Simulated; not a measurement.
# Si on Nb(110): change of the work function, part 2 of 5

Aim: the work function of Nb(110) at several coverages of Si (hollow site), and the dipole that each adsorbate carries.

Plane-wave DFT, PBE, built-in PAW.

So far, work function, upper face (eV): step 2 (the clean slab) 4.49.

### Step 3. Adsorbate added, k-mesh 4×4×1, coverage 0.111 ML

System of this step: Si/Nb(110). The cell holds 37 atoms: 36 Nb and 1 Si. Cell: a = 8.574 Å, b = 8.574 Å, c = 27.345 Å, α = 90.0°, β = 90.0°, γ = 70.5°. Vacuum lies along c.

The clean slab as it ended is repeated in the plane and the adsorbate is set on one face; the cell's size fixes the coverage, and the k-mesh shrinks with it to keep the sampling density about even. Adsorbate and upper layers relax, since the dipole depends on the height.

input.yaml reads:

```yaml
crystal:
  lattice:
    - [7.0003571337, -4.95, 0.0]
    - [7.0003571337, 4.95, 0.0]
    - [0.0, 0.0, 27.3454625067]
  atoms:
    - { symbol: Nb, position: [0.0, 0.0, 0.3291222446] }
    - { symbol: Nb, position: [0.1666666667, 0.1666666667, 0.4144545873] }
    - { symbol: Nb, position: [0.0, 0.0, 0.5008606296] }
    - { symbol: Nb, position: [0.1666666667, 0.1666666667, 0.5826567405] }
    - { symbol: Nb, position: [0.0, 0.3333333333, 0.3291222446] }
    - { symbol: Nb, position: [0.1666666667, 0.5, 0.4144545873] }
    - { symbol: Nb, position: [0.0, 0.3333333333, 0.5008606296] }
    - { symbol: Nb, position: [0.1666666667, 0.5, 0.5826567405] }
    - { symbol: Nb, position: [0.0, 0.6666666667, 0.3291222446] }
    - { symbol: Nb, position: [0.1666666667, 0.8333333333, 0.4144545873] }
    - { symbol: Nb, position: [0.0, 0.6666666667, 0.5008606296] }
    - { symbol: Nb, position: [0.1666666667, 0.8333333333, 0.5826567405] }
    - { symbol: Nb, position: [0.3333333333, 0.0, 0.3291222446] }
    - { symbol: Nb, position: [0.5, 0.1666666667, 0.4144545873] }
    - { symbol: Nb, position: [0.3333333333, 0.0, 0.5008606296] }
    - { symbol: Nb, position: [0.5, 0.1666666667, 0.5826567405] }
    - { symbol: Nb, position: [0.3333333333, 0.3333333333, 0.3291222446] }
    - { symbol: Nb, position: [0.5, 0.5, 0.4144545873] }
    - { symbol: Nb, position: [0.3333333333, 0.3333333333, 0.5008606296] }
    - { symbol: Nb, position: [0.5, 0.5, 0.5826567405] }
    - { symbol: Nb, position: [0.3333333333, 0.6666666667, 0.3291222446] }
    - { symbol: Nb, position: [0.5, 0.8333333333, 0.4144545873] }
    - { symbol: Nb, position: [0.3333333333, 0.6666666667, 0.5008606296] }
    - { symbol: Nb, position: [0.5, 0.8333333333, 0.5826567405] }
    - { symbol: Nb, position: [0.6666666667, 0.0, 0.3291222446] }
    - { symbol: Nb, position: [0.8333333333, 0.1666666667, 0.4144545873] }
    - { symbol: Nb, position: [0.6666666667, 0.0, 0.5008606296] }
    - { symbol: Nb, position: [0.8333333333, 0.1666666667, 0.5826567405] }
    - { symbol: Nb, position: [0.6666666667, 0.3333333333, 0.3291222446] }
    - { symbol: Nb, position: [0.8333333333, 0.5, 0.4144545873] }
    - { symbol: Nb, position: [0.6666666667, 0.3333333333, 0.5008606296] }
    - { symbol: Nb, position: [0.8333333333, 0.5, 0.5826567405] }
    - { symbol: Nb, position: [0.6666666667, 0.6666666667, 0.3291222446] }
    - { symbol: Nb, position: [0.8333333333, 0.8333333333, 0.4144545873] }
    - { symbol: Nb, position: [0.6666666667, 0.6666666667, 0.5008606296] }
    - { symbol: Nb, position: [0.8333333333, 0.8333333333, 0.5826567405] }
    - { symbol: Si, position: [0.28, 0.28, 0.6708777554] }
kpoints:
  mp_grid: { grid: [4, 4, 1] }
hamiltonian:
  xc: pbe
scf:
  occupations: { method: fermi_dirac, width: 0.1 }
  convergence: { dr2_threshold: 1.0e-08 }
efield:
  axis: 3
  dipole_correction: true
  ramp_position: 0.97
  ramp_width: 0.06
relax:
  f_tol: 0.02
  max_steps: 60
  constraints:
    - { sites: [0, 1, 4, 5, 8, 9, 12, 13, 16, 17, 20, 21, 24, 25, 28, 29, 32, 33] }
output:
  bader: true
  write_potential: true
  write_density: true
  volumetric_format: npy
```

Run with:

```
$ dft run input.yaml --threads 4 --pin off --max-ram 12288MiB --backend cpu --events-out ev --progress --plain --runs-dir out
```

Numbers of over 12 decimals in the logs are rounded to 6 here.

What it wrote:

```text
[...]
Crystal: 37 atoms, lattice volume = 1895.137 Å³
Basis set: ecut = 420 eV, 37065 PW (Γ), exchange–correlation on 120×120×384 points (8 copies of the dense FFT grid, shifted against one another)
Bands: 284, of which v1, the nominal top of the filled ones, is band 236 counted from 1 (235 counted from 0)
Symmetry: 2 space group operations
[...]
k-points: 7 of 16 (time reversal used)
[...]
SCF iter   1: F=—  HF=-164501.037708 eV  |F-HF|=—  |Δ(HF+E_count)|=         —  Δρ=8.92e-3  dr2=2.83e1  ethr=1.77e-3  p=-0.031 e·Å  D=-2.95e-3 V/Å  ΔV_dip=0.08 eV  dr2_dipole=5.08e-1  V_vac-E_F(+/−)=4.98/4.90 eV  ⟨swp⟩=11.4  Hψ=9764  notcnv=0
[...]
SCF iter  10: F=-164500.175021 eV  HF=-164500.175021 eV  |F-HF|=4.57e-9  |Δ(HF+E_count)|=   2.25e-8  Δρ=1.72e-7  dr2=9.34e-10  ethr=2.12e-12  p=-0.084 e·Å  D=-7.99e-3 V/Å  ΔV_dip=0.22 eV  dr2_dipole=4.42e-11  V_vac-E_F(+/−)=4.74/4.52 eV  ⟨swp⟩=10.0  Hψ=12723  notcnv=0
SCF 1 converged in 10 iterations: F = -164500.175021 eV  dr2 = 9.34e-10
[...]
relax step   1: F+E_penalty+E_count = -164500.17502104 eV  Δ(F+E_penalty+E_count) = +0.000e0 eV  max|allowed force component| = 2.164e0 eV/Å  Δτ_max = 0.0000 Å  (10 SCF iters, accepted)
[...]
SCF iter  10: F=-164500.685245 eV  HF=-164500.685245 eV  |F-HF|=4.66e-9  |Δ(HF+E_count)|=   1.05e-8  Δρ=1.77e-7  dr2=1.87e-9  ethr=2.12e-12  p=-0.091 e·Å  D=-8.71e-3 V/Å  ΔV_dip=0.24 eV  dr2_dipole=3.66e-10  V_vac-E_F(+/−)=4.76/4.52 eV  ⟨swp⟩=9.7  Hψ=12816  notcnv=0
SCF 2 converged in 10 iterations: F = -164500.685245 eV  dr2 = 1.87e-9
[...]
relax step   2: F+E_penalty+E_count = -164500.68524533 eV  Δ(F+E_penalty+E_count) = -5.102e-1 eV  max|allowed force component| = 1.558e0 eV/Å  Δτ_max = 0.1919 Å  (10 SCF iters, accepted)
SCF iter   1: F=—  HF=-164500.997229 eV  |F-HF|=—  |Δ(HF+E_count)|=         —  Δρ=2.33e-3  dr2=8.45e-1  ethr=2.03e-3  p=-0.091 e·Å  D=-8.71e-3 V/Å  ΔV_dip=0.24 eV  dr2_dipole=1.42e-1  V_vac-E_F(+/−)=4.77/4.53 eV  ⟨swp⟩=4.1  Hψ=3612  notcnv=0
[...]
SCF iter   9: F=-164500.937619 eV  HF=-164500.937619 eV  |F-HF|=1.82e-8  |Δ(HF+E_count)|=   9.44e-8  Δρ=3.86e-7  dr2=6.12e-9  ethr=2.12e-12  p=-0.069 e·Å  D=-6.62e-3 V/Å  ΔV_dip=0.18 eV  dr2_dipole=8.09e-11  V_vac-E_F(+/−)=4.70/4.52 eV  ⟨swp⟩=11.0  Hψ=14126  notcnv=0
SCF 3 converged in 9 iterations: F = -164500.937619 eV  dr2 = 6.12e-9
relax step   3: F+E_penalty+E_count = -164500.93761858 eV  Δ(F+E_penalty+E_count) = -2.524e-1 eV  max|allowed force component| = 4.865e-1 eV/Å  Δτ_max = 0.1973 Å  (9 SCF iters, accepted)
[...]
relax step   4: F+E_penalty+E_count = -164501.07926175 eV  Δ(F+E_penalty+E_count) = -1.416e-1 eV  max|allowed force component| = 3.897e-1 eV/Å  Δτ_max = 0.1949 Å  (9 SCF iters, accepted)
[...]
relax step   5: F+E_penalty+E_count = -164501.18059336 eV  Δ(F+E_penalty+E_count) = -1.013e-1 eV  max|allowed force component| = 2.491e-1 eV/Å  Δτ_max = 0.1929 Å  (9 SCF iters, accepted)
[...]
relax step   6: F+E_penalty+E_count = -164501.23982769 eV  Δ(F+E_penalty+E_count) = -5.923e-2 eV  max|allowed force component| = 1.325e-1 eV/Å  Δτ_max = 0.2000 Å  (9 SCF iters, accepted)
[...]
relax step   7: F+E_penalty+E_count = -164501.25759621 eV  Δ(F+E_penalty+E_count) = -1.777e-2 eV  max|allowed force component| = 5.296e-2 eV/Å  Δτ_max = 0.1718 Å  (9 SCF iters, accepted)
[...]
relax step   8: F+E_penalty+E_count = -164501.25879619 eV  Δ(F+E_penalty+E_count) = -1.200e-3 eV  max|allowed force component| = 6.567e-2 eV/Å  Δτ_max = 0.0170 Å  (8 SCF iters, accepted)
SCF iter   1: F=—  HF=-164501.260097 eV  |F-HF|=—  |Δ(HF+E_count)|=         —  Δρ=3.67e-4  dr2=8.37e-3  ethr=1.59e-5  p=-0.039 e·Å  D=-3.69e-3 V/Å  ΔV_dip=0.10 eV  dr2_dipole=1.68e-5  V_vac-E_F(+/−)=4.63/4.53 eV  ⟨swp⟩=2.0  Hψ=3144  notcnv=0
[...]
SCF iter   7: F=-164501.259653 eV  HF=-164501.259653 eV  |F-HF|=1.61e-8  |Δ(HF+E_count)|=   4.96e-8  Δρ=3.16e-7  dr2=3.00e-9  ethr=2.12e-12  p=-0.038 e·Å  D=-3.67e-3 V/Å  ΔV_dip=0.10 eV  dr2_dipole=4.66e-11  V_vac-E_F(+/−)=4.63/4.53 eV  ⟨swp⟩=10.4  Hψ=14264  notcnv=0
SCF 9 converged in 7 iterations: F = -164501.259653 eV  dr2 = 3.00e-9
relax step   9: F+E_penalty+E_count = -164501.25965331 eV  Δ(F+E_penalty+E_count) = -8.571e-4 eV  max|allowed force component| = 1.484e-2 eV/Å  Δτ_max = 0.0098 Å  (7 SCF iters, accepted)
NSCF: frozen V_eff on 7 k-points
[...]
SCF converged after 7 iterations
Free energy (F): -164501.259653 eV
[...]
Internal energy: -164499.690571 eV  (E = F + TS)
E sigma→0 (E₀):  -164500.475112 eV
Entropy (-TS):   -1.569082 eV (-42.408 meV/atom)
Fermi energy:    3.330653 eV
Dipole field:    D = -0.003668 V/Å  (p = -0.038420 e·Å, saw-weighted, corrected)
Work function:   Φ+ = 4.6279 eV   Φ− = 4.5276 eV
[...]
--- Forces (eV/Å), atoms counted from 1 ---
  atom   1  Nb     0.00017246    -0.00000000     0.30019504
  atom   2  Nb     0.03993217     0.00000000    -0.39353210
  atom   3  Nb    -0.00320168    -0.00000000     0.00734311
  atom   4  Nb    -0.00744784    -0.00000000    -0.00068285
  atom   5  Nb    -0.01435430    -0.02357680     0.31298443
  atom   6  Nb     0.00197064    -0.07204279    -0.27794934
  atom   7  Nb    -0.00589014     0.00756923    -0.00137305
  atom   8  Nb     0.00227370     0.00584144    -0.00464134
  atom   9  Nb    -0.00029826     0.01948419     0.32668612
  atom  10  Nb     0.04081322    -0.01126124    -0.24459653
  atom  11  Nb     0.00981311     0.00213460     0.00094741
  atom  12  Nb     0.00022853     0.00004975    -0.00555634
  atom  13  Nb    -0.01435430     0.02357680     0.31298443
  atom  14  Nb     0.00197064     0.07204279    -0.27794934
  atom  15  Nb    -0.00589014    -0.00756923    -0.00137305
  atom  16  Nb     0.00227370    -0.00584144    -0.00464134
  atom  17  Nb    -0.00016273     0.00000000     0.33944281
  atom  18  Nb    -0.03759461    -0.00000000    -0.38793030
  atom  19  Nb     0.00253050    -0.00000000    -0.00247546
  atom  20  Nb     0.00756585     0.00000000    -0.01356643
  atom  21  Nb     0.01467483    -0.02324622     0.31428531
  atom  22  Nb    -0.04008563     0.01068792    -0.24599007
  atom  23  Nb    -0.00486905    -0.00246932    -0.00387533
  atom  24  Nb    -0.00175767    -0.00257026     0.00495605
  atom  25  Nb    -0.00029826    -0.01948419     0.32668612
  atom  26  Nb     0.04081322     0.01126124    -0.24459653
  atom  27  Nb     0.00981311    -0.00213460     0.00094741
  atom  28  Nb     0.00022853    -0.00004975    -0.00555634
  atom  29  Nb     0.01467483     0.02324622     0.31428531
  atom  30  Nb    -0.04008563    -0.01068792    -0.24599007
  atom  31  Nb    -0.00486905     0.00246932    -0.00387533
  atom  32  Nb    -0.00175767     0.00257026     0.00495605
  atom  33  Nb    -0.00020829     0.00000000     0.29939693
  atom  34  Nb     0.00146185    -0.00000000    -0.51422746
  atom  35  Nb    -0.01206720     0.00000000     0.00436502
  atom  36  Nb     0.00129930     0.00000000    -0.00493359
  atom  37  Si     0.00269414     0.00000000     0.01483670
  max |Σ_I F_I| component: 1.40e-5 eV/Å
--- Band table (eV; the first three rows and the last of 7) ---
  k-point 0: bands = [... 232 lower, 3.3575, 3.4490, 3.4989, 3.5090, 3.5742, 3.5814, 3.6368, 3.6540, ... 44 higher]
  k-point 1: bands = [... 232 lower, 3.2629, 3.2910, 3.3375, 3.3786, 3.3916, 3.4624, 3.4847, 3.5559, ... 44 higher]
  k-point 2: bands = [... 232 lower, 3.1456, 3.1939, 3.2488, 3.2508, 3.3186, 3.3670, 3.4168, 3.4917, ... 44 higher]
  k-point 6: bands = [... 232 lower, 3.1144, 3.1414, 3.1657, 3.1750, 3.2638, 3.2744, 3.3065, 3.3361, ... 44 higher]
--- Relaxed structure (9 steps of the walk, 9 accepted, 0 SCFs on fresh bases) ---
  F+E_penalty+E_count = -164501.25965331 eV   max|allowed force component| = 1.484e-2 eV/Å
  atoms:
    - { symbol: Nb, position: [0.0, 0.0, 0.3291222446] }
    - { symbol: Nb, position: [0.166667, 0.166667, 0.4144545873] }
    - { symbol: Nb, position: [0.00106493, 0.00106493, 0.500730] }
    - { symbol: Nb, position: [0.163929, 0.163929, 0.586973] }
    - { symbol: Nb, position: [0.0, 0.3333333333, 0.3291222446] }
    - { symbol: Nb, position: [0.166667, 0.5, 0.4144545873] }
    - { symbol: Nb, position: [0.000363444, 0.331148, 0.500942] }
    - { symbol: Nb, position: [0.150872, 0.515831, 0.581369] }
    - { symbol: Nb, position: [0.0, 0.6666666667, 0.3291222446] }
    - { symbol: Nb, position: [0.166667, 0.8333333333, 0.4144545873] }
    - { symbol: Nb, position: [-0.00291071, 0.669518, 0.499264] }
    - { symbol: Nb, position: [0.166068, 0.835038, 0.583704] }
    - { symbol: Nb, position: [0.3333333333, 0.0, 0.3291222446] }
    - { symbol: Nb, position: [0.5, 0.166667, 0.4144545873] }
    - { symbol: Nb, position: [0.331148, 0.000363444, 0.500942] }
    - { symbol: Nb, position: [0.515831, 0.150872, 0.581369] }
    - { symbol: Nb, position: [0.3333333333, 0.3333333333, 0.3291222446] }
    - { symbol: Nb, position: [0.500000, 0.500000, 0.4144545873] }
    - { symbol: Nb, position: [0.333385, 0.333385, 0.501294] }
    - { symbol: Nb, position: [0.502776, 0.502776, 0.587044] }
    - { symbol: Nb, position: [0.333333, 0.6666666667, 0.3291222446] }
    - { symbol: Nb, position: [0.500000, 0.8333333333, 0.4144545873] }
    - { symbol: Nb, position: [0.335530, 0.666552, 0.500976] }
    - { symbol: Nb, position: [0.500599, 0.831765, 0.583648] }
    - { symbol: Nb, position: [0.6666666667, 0.0, 0.3291222446] }
    - { symbol: Nb, position: [0.8333333333, 0.166667, 0.4144545873] }
    - { symbol: Nb, position: [0.669518, -0.00291071, 0.499264] }
    - { symbol: Nb, position: [0.835038, 0.166068, 0.583704] }
    - { symbol: Nb, position: [0.6666666667, 0.333333, 0.3291222446] }
    - { symbol: Nb, position: [0.8333333333, 0.500000, 0.4144545873] }
    - { symbol: Nb, position: [0.666552, 0.335530, 0.500976] }
    - { symbol: Nb, position: [0.831765, 0.500599, 0.583648] }
    - { symbol: Nb, position: [0.6666666667, 0.6666666667, 0.3291222446] }
    - { symbol: Nb, position: [0.833333, 0.833333, 0.4144545873] }
    - { symbol: Nb, position: [0.665718, 0.665718, 0.500736] }
    - { symbol: Nb, position: [0.833364, 0.833364, 0.584581] }
    - { symbol: Si, position: [0.333265, 0.333265, 0.643721] }
--- Bader charges: 37 sites ---
  site symbol  charge [e]  shift [e]
     0     Nb     -0.0874     0.0000
     1     Nb      0.0838     0.0000
     2     Nb      0.0624     0.0000
     3     Nb      0.1756     0.0000
     4     Nb     -0.0881     0.0000
     5     Nb      0.0845     0.0000
     6     Nb      0.0891     0.0000
     7     Nb      0.0698     0.0001
     8     Nb     -0.0852     0.0000
     9     Nb      0.0883     0.0000
    10     Nb      0.0726     0.0000
    11     Nb     -0.1084     0.0000
    12     Nb     -0.0881     0.0000
    13     Nb      0.0846     0.0000
    14     Nb      0.0891     0.0000
    15     Nb      0.0698     0.0001
    16     Nb     -0.0877     0.0000
    17     Nb      0.0839     0.0000
    18     Nb      0.0831     0.0000
    19     Nb      0.1759     0.0000
    20     Nb     -0.0882     0.0000
    21     Nb      0.0884     0.0000
    22     Nb      0.0896     0.0000
    23     Nb     -0.1084     0.0000
    24     Nb     -0.0852     0.0000
    25     Nb      0.0882     0.0000
    26     Nb      0.0726     0.0000
    27     Nb     -0.1084     0.0000
    28     Nb     -0.0881     0.0000
    29     Nb      0.0885     0.0000
    30     Nb      0.0896     0.0000
    31     Nb     -0.1084     0.0000
    32     Nb     -0.0874     0.0000
    33     Nb      0.0807     0.0000
    34     Nb      0.0615     0.0000
    35     Nb     -0.0612     0.0000
    36     Si     -0.6916     0.0003
  estimated error of the sums over rays = 1.0e-3 e
```

The job ended after 22 min (4 threads of Arm Neoverse V2, shared host; peak memory 9.6 GiB; 86 min of CPU time).

Relaxation path:

```tsv
step	energy less that of the first step (eV)	largest force component (eV/Å)
1	0.0000	2.1635
2	-0.5102	1.5578
3	-0.7626	0.4865
4	-0.9042	0.3897
5	-1.0056	0.2491
6	-1.0648	0.1325
7	-1.0826	0.0530
8	-1.0838	0.0657
9	-1.0846	0.0148
```

Forces are held to the 2 operations that the run works with; a distortion that breaks them can't arise in this run.

The atoms that moved most (Å):

```tsv
atom	dx	dy	dz	length
Si37	0.746	0.000	-0.743	1.052
Nb8	0.000	0.157	-0.035	0.160
Nb16	0.000	-0.157	-0.035	0.160
Nb20	0.039	0.000	0.120	0.126
Nb4	-0.038	0.000	0.118	0.124
Nb36	0.000	0.000	0.053	0.053
Nb27	0.000	-0.029	-0.044	0.052
Nb11	0.000	0.029	-0.044	0.052
```

Final coordinates:

```
Nb Si
1.0
     7.00036   -4.95000    0.00000
     7.00036    4.95000    0.00000
     0.00000    0.00000   27.34546
Nb Si
36 1
Direct
  0.00000 0.00000 0.32912
  0.16667 0.16667 0.41445
  0.00106 0.00106 0.50073
  0.16393 0.16393 0.58697
  0.00000 0.33333 0.32912
  0.16667 0.50000 0.41445
  0.00036 0.33115 0.50094
  0.15087 0.51583 0.58137
  0.00000 0.66667 0.32912
  0.16667 0.83333 0.41445
  0.99709 0.66952 0.49926
  0.16607 0.83504 0.58370
  0.33333 0.00000 0.32912
  0.50000 0.16667 0.41445
  0.33115 0.00036 0.50094
  0.51583 0.15087 0.58137
  0.33333 0.33333 0.32912
  0.50000 0.50000 0.41445
  0.33338 0.33338 0.50129
  0.50278 0.50278 0.58704
  0.33333 0.66667 0.32912
  0.50000 0.83333 0.41445
  0.33553 0.66655 0.50098
  0.50060 0.83176 0.58365
  0.66667 0.00000 0.32912
  0.83333 0.16667 0.41445
  0.66952 0.99709 0.49926
  0.83504 0.16607 0.58370
  0.66667 0.33333 0.32912
  0.83333 0.50000 0.41445
  0.66655 0.33553 0.50098
  0.83176 0.50060 0.58365
  0.66667 0.66667 0.32912
  0.83333 0.83333 0.41445
  0.66572 0.66572 0.50074
  0.83336 0.83336 0.58458
  0.33326 0.33326 0.64372
```

Numbers from this step:

| Quantity | Value |
| --- | --- |
| energy at zero smearing | -164500.4751 eV |
| work function, upper face | 4.628 eV |
| work function, lower face | 4.528 eV |
| dipole along the normal | -0.03842 e·Å |
| step between the vacuum levels | 0.1003 eV |

Running mean over 2.333 Å of the planar mean; the ramp of the sawtooth is left out. The electron's electrostatic potential energy less the Fermi level by z:

```tsv
z (Å)	electron's electrostatic potential energy less the Fermi level (eV)
3.5	4.53
4.0	4.53
4.5	4.52
5.0	4.51
5.5	4.47
6.0	4.34
6.5	3.95
7.0	2.79
7.5	-0.551
8.0	-5.88
8.5	-9.87
9.0	-11.1
9.5	-11.1
10.0	-11.0
10.5	-10.9
11.0	-10.9
11.5	-10.9
12.0	-10.8
12.5	-10.7
13.0	-10.8
13.5	-10.9
14.0	-11.1
14.5	-11.4
15.0	-11.5
15.5	-11.3
16.0	-11.2
16.5	-10.2
17.0	-6.32
17.5	-1.16
18.0	2.00
18.5	3.31
19.0	4.05
19.5	4.45
20.0	4.58
20.5	4.61
21.0	4.62
21.5	4.63
22.0	4.63
22.5	4.63
23.0	4.63
23.5	4.63
24.0	4.63
```

The relaxation took 9 steps and lowered the energy by 1.1 eV; the largest force on the free atoms ends at 0.015 eV/Å.

The covered face has 4.63 eV, +0.14 eV against the clean one; the bare back face has moved by -0.00 eV, a measure of how thin the slab is.

[end of part 2 of 5]

[Logs are printed without paths, hosts, clocks, repeated set-up lines and the standing remarks that a program may print on its own settings, such as how far it seeks lower states.]

[Hosts, paths, dates, database ids (printed as entryN), source tags and the programs' standing remarks are cut or masked in the printed files.]

[Maps of the electrostatic potential energy from the program leave out the sawtooth potential of an applied field or a dipole correction, so their vacuum need not be flat; planar profiles and work functions include it.]
